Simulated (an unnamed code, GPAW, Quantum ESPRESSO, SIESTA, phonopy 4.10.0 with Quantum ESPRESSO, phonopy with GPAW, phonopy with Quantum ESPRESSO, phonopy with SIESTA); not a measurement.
## Sr3Mo (Pm-3m): frozen phonons in the unit cell

Wanted: relaxed cell and Γ modes of Sr3Mo (Pm-3m), from more than one program.

Program: Quantum ESPRESSO 7.5. Level of theory: DFT PBE, plane waves, GBRV ultrasoft pseudopotentials (first level). Results are calculated unless marked as measured.

The structure was built from a prototype and need not be the compound's stable phase.

## 1. Starting point

Symmetry: Pm-3m, No. 221, cubic system. The conventional cell has a = 5.576 Å, b = 5.576 Å, c = 5.576 Å, α = 90.00°, β = 90.00°, γ = 90.00°. Nearest to Mo lie 12 Sr at 3.94 Å. Sr has 8 Sr at 3.94 Å and 4 Mo at 3.94 Å nearest. Farther neighbours are not listed.

## 2. A probe with smearing

A cheap run with smearing and empty bands tells whether the crystal has a gap, which sets the smearing width and the k meshes later on.

This step: DFT PBE, scalar-relativistic, plane waves, PAW; PAW set soft_1 (unnamed code).

The input, input.yaml:

```yaml
crystal:
  lattice:
    - [5.57608852, 0.0, 0.0]
    - [0.0, 5.57608852, 0.0]
    - [0.0, 0.0, 5.57608852]
  atoms:
    - { symbol: Mo, position: [0.0, 0.0, 0.0] }
    - { symbol: Sr, position: [0.0, 0.5, 0.5] }
    - { symbol: Sr, position: [0.5, 0.0, 0.5] }
    - { symbol: Sr, position: [0.5, 0.5, 0.0] }
kpoints:
  mp_grid: { grid: [4, 4, 4] }
hamiltonian:
  xc: pbe
  pseudopotentials: { kind: paw, paw: { folder: soft_1 } }
scf:
  occupations: { method: gaussian, width: 0.1 }
output:
  forces: true
  stress: true
  eigenvalues: true
```

Run with:

```bash
$ dft run input.yaml --threads 4 --pin off --max-ram 9216MiB --backend cpu --events-out ev --progress --plain --runs-dir out
```

Numbers of over 12 decimals in the logs are rounded to 6 here.

Log:

```text
Engine: dft, aarch64-unknown-linux-gnu
Pseudopotentials: kind: paw
Pseudopotential: Mo, paw, valence charge 14, recommended cutoff 420 eV (normal), soft_1/Mo.paw
Pseudopotential: Sr, paw, valence charge 10, recommended cutoff 420 eV (normal), soft_1/Sr.paw
Functional definition: PBE
  parameter kappa = 0.804
  parameter beta = 0.066725
  exchange = pbe_x(kappa = kappa, mu = beta*pi^2/3)
  correlation = pbe_c(beta = beta)
Crystal: 4 atoms, lattice volume = 173.376 Å³
Basis set: ecut = 420 eV, 3407 PW (Γ), exchange–correlation on 80×80×80 points (8 copies of the dense FFT grid, shifted against one another)
Bands: 27, of which v1, the nominal top of the filled ones, is band 22 counted from 1 (21 counted from 0)
Symmetry: 48 space group operations
Space group: Pm-3m (ITA 221), of the structure as read, at distance tolerance 5.6e-5 Å
k-points: 10 of 64
[...]
Σ components = -15584.301044   (vs F -15584.301044, Δ=0.00e0)
--- Forces (eV/Å), atoms counted from 1 ---
  atom   1  Mo    -0.00000000     0.00000000    -0.00000000
  atom   2  Sr    -0.00000000     0.00000000     0.00000000
  atom   3  Sr    -0.00000000     0.00000000     0.00000000
  atom   4  Sr    -0.00000000     0.00000000    -0.00000000
  max |Σ_I F_I| component: 1.26e-29 eV/Å
--- Stress (GPa, compression-positive) ---
       -3.322423      -0.000000       0.000000
       -0.000000      -3.322423       0.000000
        0.000000       0.000000      -3.322423
  P = ⅓ Tr σ = -3.3224 GPa (-33.224 kbar)
--- Band table (eV; the first three rows and the last of 10) ---
  k-point 0: bands = [... 18 lower, 5.4383, 5.4383, 5.9559, 5.9559, 5.9559, 8.0873, 8.0873, 8.0873, ... 1 higher]
  k-point 1: bands = [... 18 lower, 5.6387, 5.7219, 6.0561, 6.0627, 6.0627, 7.1987, 7.6449, 7.6449, ... 1 higher]
  k-point 2: bands = [... 18 lower, 5.8664, 6.1760, 6.2076, 6.2076, 6.4313, 6.5842, 7.3164, 7.3164, ... 1 higher]
  k-point 9: bands = [... 18 lower, 5.1923, 5.1923, 6.5798, 6.5798, 6.9326, 7.0223, 7.0223, 7.0223, ... 1 higher]
[key lines of the parts left out:]
SCF converged after 15 iterations
Free energy (F): -15584.301044 eV
Fermi energy:    6.298638 eV
```

It took 1.5 s on 4 threads of Arm Neoverse V1, shared host; peak memory 0.43 GiB.

Worked out from the results:

| Quantity | Value |
| --- | --- |
| pressure | -3.322 GPa |
| volume per atom | 43.34 Å³ |
| gap on the k-mesh | 0 eV |

No gap opens on this mesh, so smearing is kept; the start stands at -3.3 GPa.

## 3. Relaxing the cell, Quantum ESPRESSO PBE

A level has its own equilibrium cell, which is sought here; levels that aren't relaxed below take the first one's cell. Plane waves with GBRV ultrasoft potentials: the basis doesn't move with the atoms and converges with the cutoff.

This step: DFT PBE, plane waves, GBRV ultrasoft pseudopotentials (Quantum ESPRESSO 7.5).

The input, relax.py:

```python
import os
import numpy as np
from ase.io import read, write
from ase.calculators.espresso import Espresso, EspressoProfile
from ase.constraints import FixSymmetry
from ase.optimize import BFGS
from ase.filters import FrechetCellFilter

def calculator(label):
    return Espresso(profile=EspressoProfile(command='mpirun -n 4 pw.x -nk 4', pseudo_dir=os.path.abspath('pseudo')), directory=label,
                    pseudopotentials={'Mo': 'Mo.upf', 'Sr': 'Sr.upf'}, kpts=(8, 8, 8),
                    input_data=dict(ecutwfc=54.0, ecutrho=324.0, occupations='smearing', smearing='fd', degauss=0.00735, conv_thr=1e-10,
                                    mixing_beta=0.7, electron_maxstep=200, tprnfor=True, tstress=True, disk_io='none'))

atoms = read('POSCAR')
atoms.set_constraint(FixSymmetry(atoms, symprec=1e-3))
atoms.calc = calculator('relax')
opt = BFGS(FrechetCellFilter(atoms), trajectory='relax.traj')
if not opt.run(fmax=0.002, steps=80):
    raise RuntimeError('relaxation not converged')
print('cell', atoms.cell.cellpar().round(4), 'volume per atom', round(atoms.get_volume() / len(atoms), 4))
```

The input, POSCAR:

```
Mo Sr
 1.0000000000000000
     5.5760885199999999    0.0000000000000000    0.0000000000000000
     0.0000000000000000    5.5760885199999999    0.0000000000000000
     0.0000000000000000    0.0000000000000000    5.5760885199999999
 Mo  Sr 
   1   3
Direct
  0.0000000000000000  0.0000000000000000  0.0000000000000000
  0.0000000000000000  0.5000000000000000  0.5000000000000000
  0.5000000000000000  0.0000000000000000  0.5000000000000000
  0.5000000000000000  0.5000000000000000  0.0000000000000000
```

Run with:

```bash
$ python relax.py
```

Log:

```text
[clock times left out]
Step          Energy          fmax
BFGS:    0    -4754.600346        0.853677
BFGS:    1    -4754.630860        0.820194
BFGS:    2    -4754.941780        0.197743
BFGS:    3    -4754.957298        0.031585
BFGS:    4    -4754.957786        0.000912
cell [ 5.2161  5.2161  5.2161 90.     90.     90.    ] volume per atom 35.4787
```

Hardware: 4 MPI ranks.

Relaxation path:

```csv
step,energy less that of the first step (eV),volume (Å³)
1,0.0000,173.38
2,-0.0305,171.80
3,-0.3414,147.87
4,-0.3570,140.99
5,-0.3574,141.91
```

```csv
"conventional cell, symmetrised",before,after,change
a (Å),5.576,5.216,-6.5 %
b (Å),5.576,5.216,-6.5 %
c (Å),5.576,5.216,-6.5 %
volume (Å³/atom),43.34,35.48,-18.1 %
```

The relaxed structure:

```cif
data_structure
_symmetry_space_group_name_H-M 'P 1'
_symmetry_Int_Tables_number 1
_cell_length_a 5.2161
_cell_length_b 5.2161
_cell_length_c 5.2161
_cell_angle_alpha 90.000
_cell_angle_beta 90.000
_cell_angle_gamma 90.000
_cell_volume 141.91
loop_
_atom_site_label
_atom_site_type_symbol
_atom_site_fract_x
_atom_site_fract_y
_atom_site_fract_z
_atom_site_occupancy
Mo1 Mo 0.00000 0.00000 0.00000 1
Sr2 Sr 0.00000 0.50000 0.50000 1
Sr3 Sr 0.50000 0.00000 0.50000 1
Sr4 Sr 0.50000 0.50000 0.00000 1
```

Worked out from the results:

```
volume per atom : 35.48 Å³
```

The cutoff is raised for this step, since the stress converges more slowly than the forces and a low one would shrink the cell.

## 4. Forces on displaced atoms, Quantum ESPRESSO PBE (own cell)

At the zone centre all cells move alike, so single atoms of the unit cell are moved, by 0.03 Å along the few directions that symmetry leaves unlike.

The input, forces.py:

```python
import os
import numpy as np
from ase.io import read, write
from ase.calculators.espresso import Espresso, EspressoProfile
from glob import glob

def calculator(label):
    return Espresso(profile=EspressoProfile(command='mpirun -n 4 pw.x -nk 4', pseudo_dir=os.path.abspath('pseudo')), directory=label,
                    pseudopotentials={'Mo': 'Mo.upf', 'Sr': 'Sr.upf'}, kpts=(8, 8, 8),
                    input_data=dict(ecutwfc=40.0, ecutrho=240.0, occupations='smearing', smearing='fd', degauss=0.00735, conv_thr=1e-10,
                                    mixing_beta=0.7, electron_maxstep=200, tprnfor=True, tstress=False, disk_io='none'))

forces = []
for name in sorted(glob('POSCAR-*')):
    atoms = read(name, format='vasp')
    atoms.calc = calculator(name.replace('POSCAR', 'disp'))
    forces.append(atoms.get_forces())
    print(name, 'energy', round(atoms.get_potential_energy(), 6), 'eV  largest force', round(float(abs(forces[-1]).max()), 5), 'eV/A', flush=True)
np.save('forces.npy', np.array(forces))
```

The input, POSCAR:

```
Mo Sr
 1.0000000000000000
     5.2160595000000027    0.0000000000000000    0.0000000000000000
     0.0000000000000000    5.2160595000000027    0.0000000000000000
     0.0000000000000000    0.0000000000000000    5.2160595000000027
 Mo  Sr 
   1   3
Direct
  0.0000000000000000  0.0000000000000000  0.0000000000000000
  0.0000000000000000  0.5000000000000000  0.5000000000000000
  0.5000000000000000  0.0000000000000000  0.5000000000000000
  0.5000000000000000  0.5000000000000000  0.0000000000000000
```

The input, displace.py:

```python
import phonopy
from phonopy.interface.calculator import read_crystal_structure, write_supercells_with_displacements

cell, info = read_crystal_structure('POSCAR', interface_mode='vasp')
ph = phonopy.Phonopy(cell, supercell_matrix=[1, 1, 1], primitive_matrix='P')
ph.generate_displacements(distance=0.03)
write_supercells_with_displacements('vasp', ph.supercell, ph.supercells_with_displacements)
ph.save('phonopy_disp.yaml')
print(len(ph.supercells_with_displacements), 'displaced supercells of', len(ph.supercell), 'atoms')
```

Run with:

```bash
$ python displace.py
$ python forces.py
```

Log:

```text
POSCAR-001 energy -4754.94265 eV  largest force 0.04054 eV/A
POSCAR-002 energy -4754.941731 eV  largest force 0.09823 eV/A
```

The largest force components lie between 0.041 and 0.098 eV/Å. The forces are taken at 40 Ry, well under the cutoff of the relaxation, so they carry a larger basis error.

## 5. From forces to phonons, Quantum ESPRESSO PBE (own cell)

Forces over shifts give the constants, symmetry fills in the rest, and the drift of the forces is removed so that the acoustic modes vanish at Γ.

The input, phonons.py:

```python
import numpy as np
import phonopy

ph = phonopy.load('phonopy_disp.yaml', produce_fc=False, is_nac=False)
f = np.load('forces.npy')
ph.forces = f - f.mean(axis=1, keepdims=True)
ph.produce_force_constants()
ph.symmetrize_force_constants()
ph.run_qpoints([[0, 0, 0]])
print('THz', np.round(ph.qpoints.frequencies[0], 3))
ph.set_irreps([0, 0, 0], degeneracy_tolerance=0.05)
ph.show_irreps()
```

Run with:

```bash
$ python phonons.py
```

Log:

```text
THz [0.    0.    0.    2.145 2.145 2.145 2.442 2.442 2.442 4.254 4.254 4.254]

-------------------------------
  Irreducible representations
-------------------------------
q-point: [0. 0. 0.]
Point group: m-3m
Point group at q-point: m-3m

Original rotation matrices:

     1         2         3         4         5         6
 --------  --------  --------  --------  --------  --------
  1  0  0  -1  0  0   0 -1  0   0  1  0  -1  0  0   1  0  0
  0  1  0   0 -1  0   1  0  0  -1  0  0   0 -1  0   0  1  0
  0  0  1   0  0 -1   0  0  1   0  0 -1   0  0  1   0  0 -1

     7         8         9        10        11        12
 --------  --------  --------  --------  --------  --------
  0  1  0   0 -1  0   1  0  0  -1  0  0   0 -1  0   0  1  0
 -1  0  0   1  0  0   0 -1  0   0  1  0  -1  0  0   1  0  0
  0  0  1   0  0 -1   0  0 -1   0  0  1   0  0 -1   0  0  1

    13        14        15        16        17        18
 --------  --------  --------  --------  --------  --------
 -1  0  0   1  0  0   0  1  0   0 -1  0   0  0  1   0  0 -1
  0  1  0   0 -1  0   1  0  0  -1  0  0   1  0  0  -1  0  0
  0  0 -1   0  0  1   0  0 -1   0  0  1   0  1  0   0 -1  0

    19        20        21        22        23        24
 --------  --------  --------  --------  --------  --------
  0  0  1   0  0 -1   0  0  1   0  0 -1   0  0  1   0  0 -1
  0 -1  0   0  1  0  -1  0  0   1  0  0   0  1  0   0 -1  0
  1  0  0  -1  0  0   0 -1  0   0  1  0  -1  0  0   1  0  0

    25        26        27        28        29        30
 --------  --------  --------  --------  --------  --------
  0  0 -1   0  0  1   0  0 -1   0  0  1   0  0 -1   0  0  1
  1  0  0  -1  0  0   0 -1  0   0  1  0  -1  0  0   1  0  0
  0 -1  0   0  1  0  -1  0  0   1  0  0   0  1  0   0 -1  0

    31        32        33        34        35        36
 --------  --------  --------  --------  --------  --------
  0  0 -1   0  0  1   0  1  0   0 -1  0   1  0  0  -1  0  0
[...]
37        38        39        40        41        42
 --------  --------  --------  --------  --------  --------
[...]
43        44        45        46        47        48
 --------  --------  --------  --------  --------  --------
[...]
Transformation matrix:

 1.000  0.000  0.000
 0.000  1.000  0.000
 0.000  0.000  1.000

Rotation matrices after transformation matrix:

     E         i        C4        S4       C4^2       sgh
 --------  --------  --------  --------  --------  --------
[...]
C4        S4       C4^2       sgh       C2        sgd
 --------  --------  --------  --------  --------  --------
[...]
C4^2       sgh       C2        sgd       C3        S6
 --------  --------  --------  --------  --------  --------
[...]
C2        sgd       C3        S6        C4        S4
 --------  --------  --------  --------  --------  --------
[...]
C3        S6        C2        sgd       C3        S6
 --------  --------  --------  --------  --------  --------
[...]
C4        S4        C3        S6        C4        S4
 --------  --------  --------  --------  --------  --------
[...]
0  1  0   0 -1  0   0  0  1   0  0 -1   0  0  1   0  0 -1
  1  0  0  -1  0  0   1  0  0  -1  0  0   0 -1  0   0  1  0

    C3        S6        C2        sgd       C3        S6
 --------  --------  --------  --------  --------  --------
  0 -1  0   0  1  0  -1  0  0   1  0  0   0 -1  0   0  1  0
  0  0  1   0  0 -1   0  0  1   0  0 -1   0  0 -1   0  0  1
 -1  0  0   1  0  0   0  1  0   0 -1  0   1  0  0  -1  0  0

    C2        sgd       C3        S6        C4        S4
 --------  --------  --------  --------  --------  --------
 -1  0  0   1  0  0   0  1  0   0 -1  0   1  0  0  -1  0  0
  0  0 -1   0  0  1   0  0 -1   0  0  1   0  0 -1   0  0  1
  0 -1  0   0  1  0  -1  0  0   1  0  0   0  1  0   0 -1  0

Character table:

  1 (  -0.000): T1u
    ( 3,   0.0) ( 3, 180.0) ( 1,   0.0) ( 1, 180.0) ( 1, 180.0) ( 1,   0.0)
    ( 1,   0.0) ( 1, 180.0) ( 1, 180.0) ( 1,   0.0) ( 1, 180.0) ( 1,   0.0)
    ( 1, 180.0) ( 1,   0.0) ( 1, 180.0) ( 1,   0.0) ( 0,   0.0) ( 0,   0.0)
    ( 1, 180.0) ( 1,   0.0) ( 0,   0.0) ( 0,   0.0) ( 1,   0.0) ( 1, 180.0)
    ( 0,   0.0) ( 0,   0.0) ( 1, 180.0) ( 1,   0.0) ( 0,   0.0) ( 0,   0.0)
    ( 1,   0.0) ( 1, 180.0) ( 0,   0.0) ( 0,   0.0) ( 1,   0.0) ( 1, 180.0)
    ( 0,   0.0) ( 0,   0.0) ( 1, 180.0) ( 1,   0.0) ( 0,   0.0) ( 0,   0.0)
    ( 1, 180.0) ( 1,   0.0) ( 0,   0.0) ( 0,   0.0) ( 1,   0.0) ( 1, 180.0)

  4 (   2.145): T1u
    ( 3,   0.0) ( 3, 180.0) ( 1,   0.0) ( 1, 180.0) ( 1, 180.0) ( 1,   0.0)
    ( 1,   0.0) ( 1, 180.0) ( 1, 180.0) ( 1,   0.0) ( 1, 180.0) ( 1,   0.0)
    ( 1, 180.0) ( 1,   0.0) ( 1, 180.0) ( 1,   0.0) ( 0,   0.0) ( 0,   0.0)
    ( 1, 180.0) ( 1,   0.0) ( 0,   0.0) ( 0,   0.0) ( 1,   0.0) ( 1, 180.0)
    ( 0,   0.0) ( 0,   0.0) ( 1, 180.0) ( 1,   0.0) ( 0,   0.0) ( 0,   0.0)
    ( 1,   0.0) ( 1, 180.0) ( 0,   0.0) ( 0,   0.0) ( 1,   0.0) ( 1, 180.0)
    ( 0,   0.0) ( 0,   0.0) ( 1, 180.0) ( 1,   0.0) ( 0,   0.0) ( 0,   0.0)
    ( 1, 180.0) ( 1,   0.0) ( 0,   0.0) ( 0,   0.0) ( 1,   0.0) ( 1, 180.0)

  7 (   2.442): T2u
[...]
10 (   4.254): T1u
    ( 3,   0.0) ( 3, 180.0) ( 1,   0.0) ( 1, 180.0) ( 1, 180.0) ( 1,   0.0)
    ( 1,   0.0) ( 1, 180.0) ( 1, 180.0) ( 1,   0.0) ( 1, 180.0) ( 1,   0.0)
    ( 1, 180.0) ( 1,   0.0) ( 1, 180.0) ( 1,   0.0) ( 0,   0.0) ( 0,   0.0)
    ( 1, 180.0) ( 1,   0.0) ( 0,   0.0) ( 0,   0.0) ( 1,   0.0) ( 1, 180.0)
    ( 0,   0.0) ( 0,   0.0) ( 1, 180.0) ( 1,   0.0) ( 0,   0.0) ( 0,   0.0)
    ( 1,   0.0) ( 1, 180.0) ( 0,   0.0) ( 0,   0.0) ( 1,   0.0) ( 1, 180.0)
    ( 0,   0.0) ( 0,   0.0) ( 1, 180.0) ( 1,   0.0) ( 0,   0.0) ( 0,   0.0)
    ( 1, 180.0) ( 1,   0.0) ( 0,   0.0) ( 0,   0.0) ( 1,   0.0) ( 1, 180.0)
```

Numbers from this step:

| Item | Value |
| --- | --- |
| highest optical zone-centre mode (no LO-TO term) | 141.9 cm⁻¹ |
| lowest optical zone-centre mode | 71.54 cm⁻¹ |

No LO-TO term; unit eigenvectors of the mass-weighted matrix. The modes at Γ (shares of kinetic energy by element, %):

```csv
mode,frequency (cm⁻¹),symmetry,Mo %,Sr %
1,0.0,T1u,27,73
2,0.0,T1u,27,73
3,0.0,T1u,27,73
4,71.5,T1u,73,27
5,71.5,T1u,73,27
6,71.5,T1u,73,27
7,81.4,T2u,0,100
8,81.4,T2u,0,100
9,81.4,T2u,0,100
10,141.9,T1u,0,100
11,141.9,T1u,0,100
12,141.9,T1u,0,100
```

Displacements in mode 6 (71.5 cm⁻¹), the largest set to 1:
```
Mo1  0.00  1.00  0.44
Sr2  0.00 -0.40 -0.18
Sr3  0.00 -0.29 -0.18
Sr4  0.00 -0.40 -0.13
```

Displacements in mode 12 (141.9 cm⁻¹), the largest set to 1:
```
Mo1  0.00 -0.07  0.07
Sr2  0.00 -0.46  0.43
Sr3  0.00  1.00  0.43
Sr4  0.00 -0.46 -0.94
```

The lowest optical mode at Γ lies at 72 cm⁻¹.

## 6. The level's own cell, GPAW PBE

A level has its own equilibrium cell, which is sought here; levels that aren't relaxed below take the first one's cell. Plane waves don't move with the atoms and converge with the cutoff; the PAW setups add fixed atomic parts.

This step: DFT PBE, scalar-relativistic, plane waves, GPAW PAW setups (GPAW 26.7.0).

The input, relax.py:

```python
import os
import numpy as np
from ase.io import read, write
from gpaw import GPAW, PW, FermiDirac
from ase.constraints import FixSymmetry
from ase.optimize import BFGS
from ase.filters import FrechetCellFilter

def calculator(label):
    return GPAW(mode=PW(650), xc='PBE', kpts={'size': (8, 8, 8), 'gamma': True}, occupations=FermiDirac(0.1),
                convergence={'forces': 1e-4, 'density': 1e-7}, maxiter=200, txt=label + '.txt')

atoms = read('POSCAR')
atoms.set_constraint(FixSymmetry(atoms, symprec=1e-3))
atoms.calc = calculator('relax')
opt = BFGS(FrechetCellFilter(atoms), trajectory='relax.traj')
if not opt.run(fmax=0.002, steps=80):
    raise RuntimeError('relaxation not converged')
print('cell', atoms.cell.cellpar().round(4), 'volume per atom', round(atoms.get_volume() / len(atoms), 4))
```

POSCAR is that of step 4.

Run with:

```bash
$ mpirun -n 4 gpaw python relax.py
```

Log:

```text
[clock times left out]
Step          Energy          fmax
BFGS:    0      -12.315344        0.054365
BFGS:    1      -12.315478        0.051433
BFGS:    2      -12.316694        0.000366
cell [ 5.2349  5.2349  5.2349 90.     90.     90.    ] volume per atom 35.864
cell [ 5.2349  5.2349  5.2349 90.     90.     90.    ] volume per atom 35.864
cell [ 5.2349  5.2349  5.2349 90.     90.     90.    ] volume per atom 35.864
cell [ 5.2349  5.2349  5.2349 90.     90.     90.    ] volume per atom 35.864
```

The steps of the relaxation:

```csv
step,energy less that of the first step (eV),volume (Å³)
1,0.0000,141.91
2,-0.0001,142.00
3,-0.0014,143.46
```

```csv
"conventional cell, symmetrised",before,after,change
a (Å),5.216,5.235,+0.4 %
b (Å),5.216,5.235,+0.4 %
c (Å),5.216,5.235,+0.4 %
volume (Å³/atom),35.48,35.86,+1.1 %
```

The relaxed structure:

```xyz
4
Lattice="5.2349 0.0000 0.0000 0.0000 5.2349 0.0000 0.0000 0.0000 5.2349" Properties=species:S:1:pos:R:3 pbc="T T T"
Mo    0.0000    0.0000    0.0000
Sr    0.0000    2.6174    2.6174
Sr    2.6174    0.0000    2.6174
Sr    2.6174    2.6174    0.0000
```

Worked out from the results:

| Property | Result |
| --- | --- |
| volume per atom | 35.86 Å³ |

Its volume is 1.1 % above that of the first level. The cutoff is raised for this step, since the stress converges more slowly than the forces and a low one would shrink the cell.

## 7. Displaced cells, GPAW PBE (own cell)

The input, forces.py:

```python
import os
import numpy as np
from ase.io import read, write
from gpaw import GPAW, PW, FermiDirac
from glob import glob
from ase.parallel import parprint, world

def calculator(label):
    return GPAW(mode=PW(600), xc='PBE', kpts={'size': (8, 8, 8), 'gamma': True}, occupations=FermiDirac(0.1),
                convergence={'forces': 1e-4, 'density': 1e-7}, maxiter=200, txt=label + '.txt')

forces = []
for name in sorted(glob('POSCAR-*')):
    atoms = read(name, format='vasp')
    atoms.calc = calculator(name.replace('POSCAR', 'disp'))
    forces.append(atoms.get_forces())
    parprint(name, 'energy', round(atoms.get_potential_energy(), 6), 'eV  largest force', round(float(abs(forces[-1]).max()), 5), 'eV/A', flush=True)
if world.rank == 0:
    np.save('forces.npy', np.array(forces))
```

The input, POSCAR:

```
Mo Sr
 1.0000000000000000
     5.2348749999999971    0.0000000000000000    0.0000000000000000
     0.0000000000000000    5.2348749999999971    0.0000000000000000
     0.0000000000000000    0.0000000000000000    5.2348749999999971
 Mo  Sr 
   1   3
Direct
  0.0000000000000000  0.0000000000000000  0.0000000000000000
  0.0000000000000000  0.5000000000000000  0.5000000000000000
  0.5000000000000000  0.0000000000000000  0.5000000000000000
  0.5000000000000000  0.5000000000000000  0.0000000000000000
```

displace.py is that of step 4.

Run with:

```bash
$ python displace.py
$ mpirun -n 4 gpaw python forces.py
```

Log:

```text
POSCAR-001 energy -12.172997 eV  largest force 0.03912 eV/A
POSCAR-002 energy -12.172056 eV  largest force 0.09799 eV/A
```

Numbers from this step:

```
net force left over, by displaced cell : 0, 1.00e-5 eV/Å
```

The largest force components lie between 0.039 and 0.098 eV/Å.

(Part 1 of 2 ends here.)

[Host names and launcher messages were left out of these logs when they were recorded.]

[Logs are printed without paths, hosts, clocks, repeated set-up lines and the standing remarks that a program may print on its own settings, such as how far it seeks lower states.]

[Hosts, paths, dates, database ids (printed as entryN), source tags and the programs' standing remarks are cut or masked in the printed files.]
